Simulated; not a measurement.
# Calculated records

Structural relaxation of generalised stacking fault on (111) (shuffle set) of a GaAs-GaSb solid solution (48 atoms). The cell holds 48 atoms: 24 Ga, 10 Sb and 14 As. Cell: a = 8.267 Å, b = 7.159 Å, c = 20.540 Å, α = 90.0°, β = 80.3°, γ = 90.0°. It derives from GaAs and GaSb. zinc-blende GaAs (a = 5.8453 A), cell with z along [111], 2 x 1 x 2 periods; the third cell vector is tilted by 0.833 of 1/2[1-10] and lengthened by 0 A, so the cell holds one fault (shuffle set); displaced by a Gaussian of 0.01 A; 10 of 24 As sites given to Sb at random (lattice constant by Vegard's rule between GaAs and GaSb); then relaxed. The structure's axis is c. The calculation used Kohn-Sham DFT, revPBE, PAW (set soft_2), plane waves, with cutoff 420 eV, 2×2×1 k-mesh, Fermi-Dirac occupations, smearing width 0.025 eV, threads 4, repeats 1×1×1 in one of its runs. The energy change in the relaxation is -49.9 meV/atom. The r.m.s. displacement is 0.226 Å. The largest displacement is 0.421 Å. The free energy per atom is -4663.5311 eV/atom, the density is 5.46 g/cm³ and the pressure is 4.386 GPa. The r.m.s. force component is 0.00783 eV/Å and the wall time of the 3 DFT runs is 5.7 min. It took 3 runs, 5.7 min in all on 4 threads of Arm Neoverse V1, shared host (the runs of this entry). Relaxation lowers the energy by 49.9 meV/atom and moves atoms by 0.23 Å r.m.s.; the r.m.s. force component goes from 0.52 to 0.0078 eV/Å. By the final cutoffs no bond was broken or made. Layers on the two sides of the fault moved in opposite directions along the plane, so much of the imposed slip has spread into a shear of the crystal. From the first step to the last the energy fell by 2.395 eV, and the largest move was 0.42 Å (Ga23). The program's warnings: slots ram shed. The host structure and its lattice constant were typed by rule, without a check against the phase diagram. No spin–orbit coupling is included, so levels derived from the heavy atoms are approximate.

[Hosts, paths, dates, database ids (printed as entryN), source tags and the programs' standing remarks are cut or masked in the printed files.]
